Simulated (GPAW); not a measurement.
# Be K ELNES/XANES of BePd (Pm-3m) from DFT, part 2 of 3

Aim: the near-edge shape at the Be K edge of BePd (Pm-3m), and what the core hole does to it.

GPAW 26.7.0; X-ray absorption from dipole matrix elements to empty bands, plane-wave PAW LDA.

So far. Step 2 (Ground state of the crystal): The mesh shows no gap, so the system is treated as a metal and the core electron is put at the Fermi level (neutral cell). Step 3 (Spectrum without a core hole, Be atom 2): Main maxima below 24 eV (height): 1.0 eV (0.60), 2.1 eV (0.62), 8.3 eV (2.76) and 16.9 eV (1.01). A K edge sees empty p states on the absorber.

## (5) Spectrum with XCH, Be atom 2

The holes are 5.6 Å apart. In GPAW the data set carries the hole's charge, so charge=0 means a charged cell and charge=-1 a neutral one. The excited electron is kept in the cell, where it fills the lowest empty states and screens the hole. After the field has converged, empty bands are computed with the density fixed and the dipole matrix elements are summed.

The input, xas.py:

```python
import numpy as np
from ase import Atoms
from ase.parallel import parprint, paropen
from gpaw import GPAW, PW, FermiDirac, Mixer, MixerDif, setup_paths
from gpaw.test import gen
setup_paths.insert(0, '.')
gen('Be', name='fch1s', xcname='LDA', corehole=(1, 0, 1), write_xml=True)
from gpaw.mpi import world
world.barrier()

atoms = Atoms('Pd8Be8',
    cell=[[5.626, 0, 0],
     [0, 5.626, 0],
     [0, 0, 5.626]],
    scaled_positions=[[0.25, 0.25, 0.25],
     [0.25, 0.25, 0.75],
     [0.25, 0.75, 0.25],
     [0.75, 0.25, 0.25],
     [0.25, 0.75, 0.75],
     [0.75, 0.25, 0.75],
     [0.75, 0.75, 0.25],
     [0.75, 0.75, 0.75],
     [0, 0, 0],
     [0, 0, 0.5],
     [0, 0.5, 0],
     [0.5, 0, 0],
     [0, 0.5, 0.5],
     [0.5, 0, 0.5],
     [0.5, 0.5, 0],
     [0.5, 0.5, 0.5]],
    pbc=True)
atoms.calc = calc = GPAW(legacy_gpaw=True, mode=PW(430, force_complex_dtype=True), xc='LDA', setups={8: 'fch1s'},
    kpts={'size': (5, 5, 5), 'gamma': True}, occupations=FermiDirac(0.1),
    charge=-1, mixer=Mixer(0.1, 5, 50), maxiter=150,
    convergence={'density': 0.0001, 'eigenstates': 1e-6}, txt='scf.txt')
energy = atoms.get_potential_energy() + calc.get_reference_energy()
ef = calc.get_fermi_level()
out = dict(energy=energy, fermi=ef, forces=atoms.get_forces().tolist())
parprint(f'all-electron energy {energy:.4f} eV, Fermi level {ef:.4f} eV')
ev = np.array([[calc.get_eigenvalues(k, s) for k in range(len(calc.get_ibz_k_points()))] for s in range(calc.get_number_of_spins())])
out['homo'], out['lumo'], out['counts'] = ev[ev < ef].max(), ev[ev > ef].min(), sorted(set((ev < ef).sum((0, 2)).tolist()))
out['filled'] = (ev[:, 0] < ef).sum(1).tolist()

from ase.units import Ha
from gpaw.xas import dipole_matrix_elements
nb = int(calc.get_number_of_electrons() / 2) + 149
top, nb = nb, nb + 8 + nb // 12
nscf = calc.fixed_density(kpts={'size': (6, 6, 6), 'gamma': True}, nbands=nb,
    convergence={'bands': top, 'eigenstates': 5e-3}, maxiter=60, txt='nscf.txt')
cell = atoms.cell.array
ops = [cell.T @ U.T @ np.linalg.inv(cell.T) for U in nscf.wfs.kd.symmetry.op_scc]
E = np.arange(-6, 34, 0.1)
fwhm = np.interp(E, [4, 25], [0.9, 3.5])
Y, X, zero, highest = 0, 0, 1e9, 1e9
for spin in range(nscf.get_number_of_spins()):
    wfs = nscf.wfs
    mine = wfs.bd.get_slice()  # this rank's bands
    A = dipole_matrix_elements(wfs.setups[8])
    eps = np.zeros((wfs.kd.nibzkpts, nb))
    d = np.zeros((3, A.shape[1], wfs.kd.nibzkpts, nb), complex)
    for kpt in wfs.kpt_u:
        if kpt.s == spin and 8 in kpt.P_ani:
            eps[kpt.k, mine] = kpt.eps_n * Ha
            d[:, :, kpt.k, mine] = (kpt.weight * wfs.nspins / 2) ** 0.5 * np.inner(A, kpt.P_ani[8])
    world.sum(eps)
    world.sum(d)
    T = np.einsum('amkn,bmkn->abkn', d, d.conj()).real
    T = sum(np.einsum('ai,ijkn,bj->abkn', R, T, R) for R in ops) / len(ops)
    empty = eps > ef
    zero, highest = min(zero, eps[empty].min()), min(highest, eps[:, top - 1].min())
    lines = [(eps, T, empty)] if spin == 0 else lines + [(eps, T, empty)]
for eps, T, empty in lines:
    f = np.einsum('aakn->akn', T).reshape(3, -1)
    x = eps.ravel() - zero
    w = np.interp(x, E, fwhm) / 2.35482
    g = np.exp(-0.5 * ((E[:, None] - x) / w) ** 2) / (w * (2 * np.pi) ** 0.5)
    Y = Y + (f * empty.ravel()) @ g.T
    X = X + (f * ~empty.ravel()) @ g.T
out.update(E=E.round(2).tolist(), xas=Y.tolist(), xes=X.tolist(), zero=zero, valid=highest - zero, nk=len(eps), nb=nb)
for i in range(0, len(E), 10):
    parprint(f'{E[i]:7.2f}', *(f'{v:10.3e}' for v in Y[:, i]))
import json
with paropen('out.json', 'w') as f:
    json.dump(out, f)
```

On the command line:

```sh
> OMP_NUM_THREADS=1 mpirun -n 4 gpaw python xas.py
```

Numbers of over 12 decimals in the logs are rounded to 6 here.

What it wrote:

```text
Input parameters:
  charge: -1
  convergence: {density: 0.0001,
                eigenstates: 1e-06}
  kpts: {gamma: True,
         size: (5, 5, 5)}
  maxiter: 150
  mixer: {backend: pulay,
          beta: 0.1,
          method: separate,
          nmaxold: 5,
          weight: 50}
  mode: {ecut: 430.0,
         force_complex_dtype: True,
         name: pw}
  occupations: {fixmagmom: False,
                name: fermi-dirac,
                width: 0.1}
  setups: {8: fch1s}

Initialize ...

[... PAW data sets ...]

Reference energy: -1099803.401574  # eV

Spin-paired calculation

[... convergence settings ...]
Symmetries present (total): 48
  [... symmetry matrices ...]

125 k-points: 5 x 5 x 5 Monkhorst-Pack grid
10 k-points in the irreducible part of the Brillouin zone
       k-points in crystal coordinates                weights
   0:     0.00000000    0.00000000    0.00000000          1/125
   1:     0.20000000    0.00000000    0.00000000          6/125
   2:     0.20000000    0.20000000    0.00000000         12/125
   3:     0.20000000    0.20000000    0.20000000          8/125
   4:     0.40000000    0.00000000    0.00000000          6/125
   5:     0.40000000    0.20000000    0.00000000         24/125
   6:     0.40000000    0.20000000    0.20000000         24/125
   7:     0.40000000    0.40000000    0.00000000         12/125
   8:     0.40000000    0.40000000    0.20000000         24/125
   9:     0.40000000    0.40000000    0.40000000          8/125

Wave functions: Plane wave expansion
  Cutoff energy: 430.000 eV
  Number of coefficients (min, max): 3587, 3695
  Pulay-stress correction: 0.000000 eV/Ang^3 (de/decut=0.000000)
  Using FFTW library
  Wavefunction extrapolation:
    Improved wavefunction reuse through dual PAW basis

Occupation numbers: Fermi-Dirac:
  width: 0.1000  # eV

Eigensolver
   Davidson(niter=2)

Densities:
  Coarse grid: 27*27*27 grid
  Fine grid: 54*54*54 grid
  Total Charge: 0.000000

Density mixing:
  Method: separate
  Backend: pulay
  Linear mixing parameter: 0.1
  old densities: 5
  Width of damping distribution: 1.1
  Damping of long wavelength oscillations: 50

[... Hamiltonian set-up ...]
Number of atoms: 16
Number of atomic orbitals: 128
Number of bands in calculation: 91
Number of valence electrons: 145
Bands to converge: occupied

... initialized

Initializing position-dependent things.

Density initialized from atomic densities
Creating initial wave functions:
  91 bands from LCAO basis set

Positions:
   0 Pd     1.406500    1.406500    1.406500    ( 0.0000,  0.0000,  0.0000)
   1 Pd     1.406500    1.406500    4.219500    ( 0.0000,  0.0000,  0.0000)
   2 Pd     1.406500    4.219500    1.406500    ( 0.0000,  0.0000,  0.0000)
   3 Pd     4.219500    1.406500    1.406500    ( 0.0000,  0.0000,  0.0000)
   4 Pd     1.406500    4.219500    4.219500    ( 0.0000,  0.0000,  0.0000)
   5 Pd     4.219500    1.406500    4.219500    ( 0.0000,  0.0000,  0.0000)
   6 Pd     4.219500    4.219500    1.406500    ( 0.0000,  0.0000,  0.0000)
[...]
13 Be     2.813000    0.000000    2.813000    ( 0.0000,  0.0000,  0.0000)
  14 Be     2.813000    2.813000    0.000000    ( 0.0000,  0.0000,  0.0000)
  15 Be     2.813000    2.813000    2.813000    ( 0.0000,  0.0000,  0.0000)

Unit cell:
           periodic     x           y           z      points  spacing
  1. axis:    yes    5.626000    0.000000    0.000000    27     0.2084
  2. axis:    yes    0.000000    5.626000    0.000000    27     0.2084
  3. axis:    yes    0.000000    0.000000    5.626000    27     0.2084

  Lengths:   5.626000   5.626000   5.626000
  Angles:   90.000000  90.000000  90.000000

Effective grid spacing dv^(1/3) = 0.2084

iter:   1  -136.962090
iter:   2  -110.329325   -0.55  -0.93
iter:   3   -97.537578   -0.01  -1.12
iter:   4   -97.224960   -1.28  -1.72
iter:   5   -97.131072   -2.19  -1.77
iter:   6   -96.757786   -2.01  -1.81
iter:   7   -96.722988   -2.92  -2.56
iter:   8   -96.724147c  -3.63  -2.95
iter:   9   -96.723626c  -3.82  -3.00
iter:  10   -96.723487c  -4.46  -3.34
iter:  11   -96.723579c  -4.64  -3.43
iter:  12   -96.723633c  -4.90  -3.55
iter:  13   -96.723645c  -5.64  -3.92
iter:  14   -96.723662c  -5.99  -3.91
iter:  15   -96.723676c  -6.58c -3.86
iter:  16   -96.723673c  -6.80c -3.88
iter:  17   -96.723652c  -7.17c -3.89
iter:  18   -96.723665c  -6.49c -3.92
iter:  19   -96.723661c  -6.81c -3.89
iter:  20   -96.723650c  -6.19c -3.91
iter:  21   -96.723644c  -7.50c -4.40c

Converged after 21 iterations.

Dipole moment: (0.000000, 0.000000, 0.000000) |e|*Ang

Energy contributions relative to reference atoms: (reference = -1099803.401574)

Kinetic:         -2.110313
Potential:      -31.702963
External:        +0.000000
XC:             -61.660809
Entropy (-ST):   -0.207396
Local:           -1.145860
SIC:             +0.000000
--------------------------
Free energy:    -96.827342
Extrapolated:   -96.723644

Showing only first 2 kpts
 Kpt  Band  Eigenvalues  Occupancy
  0    70      8.42801    2.00000
  0    71      8.42801    2.00000
  0    72      8.50415    1.99999
  0    73      8.50415    1.99999

  1    70      8.47408    1.99999
  1    71      8.49573    1.99999
  1    72      8.95549    1.99904
[...]
Fermi level: 9.71920

No gap
No difference between direct/indirect transitions

Forces in eV/Ang:
  0 Pd   -0.30133   -0.30133   -0.30133
  1 Pd   -0.30133   -0.30133    0.30133
  2 Pd   -0.30133    0.30133   -0.30133
  3 Pd    0.30133   -0.30133   -0.30133
  4 Pd   -0.30133    0.30133    0.30133
  5 Pd    0.30133   -0.30133    0.30133
  6 Pd    0.30133    0.30133   -0.30133
[...]
13 Be    0.00000    0.00000    0.00000
 14 Be    0.00000    0.00000   -0.00000
 15 Be    0.00000    0.00000    0.00000
Scalar-relativistic atomic LDA calculation for Be (Beryllium, Z=4)
Core hole in 1s state (1s occupation: 1.0)
300 radial gridpoints.
|------------------------------------------------|
|------------------------------------------------|
[... the atom generator's iteration count ...]

Energy contributions:
-------------------------
Kinetic:       +9.701966
XC:            -1.472815
Potential:    -18.021290
-------------------------
Total:         -9.792139

state      eigenvalue         ekin         rmax
-----------------------------------------------
1s^1.0 :    -5.492520     7.494738        0.256
2s^2.0 :    -0.657310     1.103614        1.598
2p^0.0 :    -0.520184     1.009887        1.393
-----------------------------------------------
(units: Bohr and Hartree)

Generating PAW setup
Kinetic energy of the core from tauc = 7.496378
Cutoffs:
rc(s)=1.500
rc(p)=1.500
rc(d)=1.500
rc(vbar)=1.350
rc(comp)=1.500
rc(nct)=1.500

Kinetic energy of the core states: 7.494738
Charge: 1.0
Core electrons: 1.0
Valence electrons: 2.0
Pseudo-core charge: 0.042972
Shape function alpha=4.444
Pseudo-electron charge 2.094167
state    eigenvalue         norm
--------------------------------
2s(2) :    -0.657310     1.025597
*s    :     0.342690
2p(0) :    -0.520184     0.946535
*p    :     0.479816
*d    :     0.000000
--------------------------------

Diagonalizing with gridspacing h=0.050

state   all-electron     PAW
-------------------------------
2s:      -0.657310    -0.657497
2p:      -0.520184    -0.520683
*d:                   -0.085123
*f:                   -0.016603
-------------------------------
all-electron energy -1099900.1252 eV, Fermi level 9.7192 eV
[...]
31.00  5.531e-04  5.531e-04  5.531e-04
  32.00  5.764e-04  5.764e-04  5.764e-04
  33.00  5.617e-04  5.617e-04  5.617e-04
```

The job ended after 68 s (4 MPI ranks of AMD EPYC 9R14 (Zen 4), shared host; peak memory 0.41 GiB; 4.5 min of CPU time).

The Be K spectrum, Be atom 2, excited-electron core hole (neutral cell) (energy from the lowest empty level; intensity scaled to a mean of 1 over the first 20 eV):

```csv
E (eV),intensity
-2.0,0.00
-1.5,0.00
-1.0,0.01
-0.5,0.14
0.0,0.63
0.5,1.06
1.0,1.27
1.5,1.20
2.0,1.10
2.5,0.82
3.0,0.80
3.5,0.84
4.0,1.01
4.5,2.03
5.0,3.76
5.5,4.19
6.0,2.81
6.5,1.69
7.0,1.46
7.5,1.24
8.0,0.78
8.5,0.44
9.0,0.30
9.5,0.28
10.0,0.32
10.5,0.37
11.0,0.41
11.5,0.44
12.0,0.47
12.5,0.53
13.0,0.60
13.5,0.67
14.0,0.76
14.5,0.84
15.0,0.89
15.5,0.89
16.0,0.83
16.5,0.74
17.0,0.66
17.5,0.60
18.0,0.56
18.5,0.54
19.0,0.53
19.5,0.54
20.0,0.56
20.5,0.58
21.0,0.59
21.5,0.61
22.0,0.62
22.5,0.63
23.0,0.65
23.5,0.66
24.0,0.68
24.5,0.70
25.0,0.72
25.5,0.73
26.0,0.75
26.5,0.75
27.0,0.74
27.5,0.72
28.0,0.68
28.5,0.63
29.0,0.58
29.5,0.54
30.0,0.51
30.5,0.50
31.0,0.50
31.5,0.51
32.0,0.52
```

Main maxima below 24 eV (height): 1.0 eV (1.27), 5.3 eV (4.30) and 15.2 eV (0.90). 

The total-energy difference is 115.11 eV. One term is added: -4.44 eV, since the hole is spin-paired here and a spin-polarised one costs that much less in the free atom (computed apart). The photon energy is then 110.67 eV. The tabulated edge of the element is 111.5 eV. The functional leaves an error in such absolute values: in the free atom LDA prices this hole 1.6 eV below PBE (computed apart), and PBE is itself good to a few eV.

## (6) Reference energy of the cell

The cell and mesh change for the next run, so it gets a reference energy of its own.

The input, scf.py:

```python
import numpy as np
from ase import Atoms
from ase.parallel import parprint, paropen
from gpaw import GPAW, PW, FermiDirac, Mixer, MixerDif, setup_paths
from gpaw.test import gen
setup_paths.insert(0, '.')
gen('Be', name='nch1s', xcname='LDA', corehole=(1, 0, 0), write_xml=True)
from gpaw.mpi import world
world.barrier()

atoms = Atoms('PdBe',
    cell=[[2.813, 0, 0],
     [0, 2.813, 0],
     [0, 0, 2.813]],
    scaled_positions=[[0.5, 0.5, 0.5],
     [0, 0, 0]],
    pbc=True)
atoms.calc = calc = GPAW(legacy_gpaw=True, mode=PW(430, force_complex_dtype=True), xc='LDA', setups={1: 'nch1s'},
    kpts={'size': (9, 9, 9), 'gamma': True}, occupations=FermiDirac(0.1),
    charge=0, mixer=Mixer(0.1, 5, 50), maxiter=150,
    convergence={'density': 0.0001, 'eigenstates': 1e-6}, txt='scf.txt')
energy = atoms.get_potential_energy() + calc.get_reference_energy()
ef = calc.get_fermi_level()
out = dict(energy=energy, fermi=ef, forces=atoms.get_forces().tolist())
parprint(f'all-electron energy {energy:.4f} eV, Fermi level {ef:.4f} eV')
ev = np.array([[calc.get_eigenvalues(k, s) for k in range(len(calc.get_ibz_k_points()))] for s in range(calc.get_number_of_spins())])
out['homo'], out['lumo'], out['counts'] = ev[ev < ef].max(), ev[ev > ef].min(), sorted(set((ev < ef).sum((0, 2)).tolist()))
out['filled'] = (ev[:, 0] < ef).sum(1).tolist()
import json
with paropen('out.json', 'w') as f:
    json.dump(out, f)
```

On the command line:

```sh
> OMP_NUM_THREADS=1 mpirun -n 4 gpaw python scf.py
```

What it wrote:

```text
Input parameters:
  convergence: {density: 0.0001,
                eigenstates: 1e-06}
  kpts: {gamma: True,
         size: (9, 9, 9)}
  maxiter: 150
  mixer: {backend: pulay,
          beta: 0.1,
          method: separate,
          nmaxold: 5,
          weight: 50}
  mode: {ecut: 430.0,
         force_complex_dtype: True,
         name: pw}
  occupations: {fixmagmom: False,
                name: fermi-dirac,
[...]
2s(2) :    -0.205785     0.998227
*s    :     0.794215
2p(0) :    -0.077135     0.989984
*p    :     0.922865
*d    :     0.000000
--------------------------------

Diagonalizing with gridspacing h=0.050

state   all-electron     PAW
-------------------------------
2s:      -0.205785    -0.205855
2p:      -0.077135    -0.077225
*d:                    0.040062
*f:                    0.071942
-------------------------------
all-electron energy -137501.9226 eV, Fermi level 9.6309 eV
[key lines of the parts left out:]
Converged after 12 iterations.
Dipole moment: (0.000000, 0.000000, 0.000000) |e|*Ang
Free energy:    -10.668831
Fermi level: 9.63090
```

Run time: 3.2 s. Hardware: 4 MPI ranks; peak memory 0.16 GiB.

## (7) Spectrum with XCH, Be atom 2

A smaller cell brings the holes closer; here they are 2.8 Å apart.

Changed against the first core-hole run: supercell atoms from 16 to 2; the field's mesh follows (5×5×5 to 9×9×9).

Changes to xas.py since step 5:

```diff
@@ -10,25 +10,11 @@
 
-atoms = Atoms('Pd8Be8',
-    cell=[[5.626, 0, 0],
-     [0, 5.626, 0],
-     [0, 0, 5.626]],
-    scaled_positions=[[0.25, 0.25, 0.25],
-     [0.25, 0.25, 0.75],
-     [0.25, 0.75, 0.25],
-     [0.75, 0.25, 0.25],
-     [0.25, 0.75, 0.75],
-     [0.75, 0.25, 0.75],
-     [0.75, 0.75, 0.25],
-     [0.75, 0.75, 0.75],
-     [0, 0, 0],
-     [0, 0, 0.5],
-     [0, 0.5, 0],
-     [0.5, 0, 0],
-     [0, 0.5, 0.5],
-     [0.5, 0, 0.5],
-     [0.5, 0.5, 0],
-     [0.5, 0.5, 0.5]],
+atoms = Atoms('PdBe',
+    cell=[[2.813, 0, 0],
+     [0, 2.813, 0],
+     [0, 0, 2.813]],
+    scaled_positions=[[0.5, 0.5, 0.5],
+     [0, 0, 0]],
     pbc=True)
-atoms.calc = calc = GPAW(legacy_gpaw=True, mode=PW(430, force_complex_dtype=True), xc='LDA', setups={8: 'fch1s'},
-    kpts={'size': (5, 5, 5), 'gamma': True}, occupations=FermiDirac(0.1),
+atoms.calc = calc = GPAW(legacy_gpaw=True, mode=PW(430, force_complex_dtype=True), xc='LDA', setups={1: 'fch1s'},
+    kpts={'size': (9, 9, 9), 'gamma': True}, occupations=FermiDirac(0.1),
     charge=-1, mixer=Mixer(0.1, 5, 50), maxiter=150,
@@ -45,6 +31,7 @@
 from gpaw.xas import dipole_matrix_elements
-nb = int(calc.get_number_of_electrons() / 2) + 149
-top, nb = nb, nb + 8 + nb // 12
-nscf = calc.fixed_density(kpts={'size': (6, 6, 6), 'gamma': True}, nbands=nb,
-    convergence={'bands': top, 'eigenstates': 5e-3}, maxiter=60, txt='nscf.txt')
+nb = int(calc.get_number_of_electrons() / 2) + 22
+top = nb
+nscf = calc.fixed_density(kpts={'size': (11, 11, 11), 'gamma': True},
+    convergence={'eigenstates': 1.0}, txt='nscf.txt')
+nscf.diagonalize_full_hamiltonian(nbands=nb)
 cell = atoms.cell.array
@@ -57,3 +44,3 @@
     mine = wfs.bd.get_slice()  # this rank's bands
-    A = dipole_matrix_elements(wfs.setups[8])
+    A = dipole_matrix_elements(wfs.setups[1])
     eps = np.zeros((wfs.kd.nibzkpts, nb))
@@ -61,5 +48,5 @@
     for kpt in wfs.kpt_u:
-        if kpt.s == spin and 8 in kpt.P_ani:
+        if kpt.s == spin and 1 in kpt.P_ani:
             eps[kpt.k, mine] = kpt.eps_n * Ha
-            d[:, :, kpt.k, mine] = (kpt.weight * wfs.nspins / 2) ** 0.5 * np.inner(A, kpt.P_ani[8])
+            d[:, :, kpt.k, mine] = (kpt.weight * wfs.nspins / 2) ** 0.5 * np.inner(A, kpt.P_ani[1])
     world.sum(eps)
```

On the command line:

```sh
> OMP_NUM_THREADS=1 mpirun -n 4 gpaw python xas.py
```

What it wrote:

```text
Input parameters:
  charge: -1
  convergence: {density: 0.0001,
                eigenstates: 1e-06}
  kpts: {gamma: True,
         size: (9, 9, 9)}
  maxiter: 150
  mixer: {backend: pulay,
          beta: 0.1,
          method: separate,
          nmaxold: 5,
          weight: 50}
  mode: {ecut: 430.0,
         force_complex_dtype: True,
         name: pw}
  occupations: {fixmagmom: False,
[...]
*p    :     0.479816
*d    :     0.000000
--------------------------------

Diagonalizing with gridspacing h=0.050

state   all-electron     PAW
-------------------------------
2s:      -0.657310    -0.657497
2p:      -0.520184    -0.520683
*d:                   -0.085123
*f:                   -0.016603
-------------------------------
all-electron energy -137386.6054 eV, Fermi level 10.3931 eV
[...]
32.00  5.126e-04  5.126e-04  5.126e-04
  33.00  4.554e-04  4.554e-04  4.554e-04
[key lines of the parts left out:]
Converged after 13 iterations.
Dipole moment: (0.000000, -0.000000, 0.000000) |e|*Ang
Free energy:    -22.086492
Fermi level: 10.39305
```

It took 5.4 s on 4 MPI ranks; peak memory 0.19 GiB.

These settings depart from the first run's and aren't meant as converged.

Against the first run the r.m.s. difference is 95 %. A shift of -1.6 eV leaves 33 %. The highest intensity below 16 eV goes from 5.3 eV (4.30) to 3.9 eV (4.99).

```csv
E (eV),first run,this run
-2.0,0.00,0.00
-0.5,0.14,0.14
1.0,1.27,0.86
2.5,0.82,1.73
4.0,1.01,4.93
5.5,4.19,0.36
7.0,1.46,0.32
8.5,0.44,0.50
10.0,0.32,0.57
11.5,0.44,0.68
13.0,0.60,0.81
14.5,0.84,0.98
16.0,0.83,0.77
17.5,0.60,0.58
19.0,0.53,0.61
20.5,0.58,0.65
22.0,0.62,0.61
23.5,0.66,0.70
25.0,0.72,0.70
26.5,0.75,0.51
28.0,0.68,0.40
29.5,0.54,0.46
31.0,0.50,0.50
```

(Continued in part 3 of 3.)

[Banner, clock and machine lines of the logs are left out without a mark of their own.]

[Logs are printed without paths, hosts, clocks, repeated set-up lines and the standing remarks that a program may print on its own settings, such as how far it seeks lower states.]

[Hosts, paths, dates, database ids (printed as entryN), source tags and the programs' standing remarks are cut or masked in the printed files.]

[Lists of maxima count a maximum above −3 eV only where it reaches 4 % of the highest in the window and stands out from its surroundings by 2 % of it (1.5 % where it reaches 55 %); shoulders and weaker maxima are passed over, and of the rest the first, up to two pre-edge ones and the few strongest are named.]
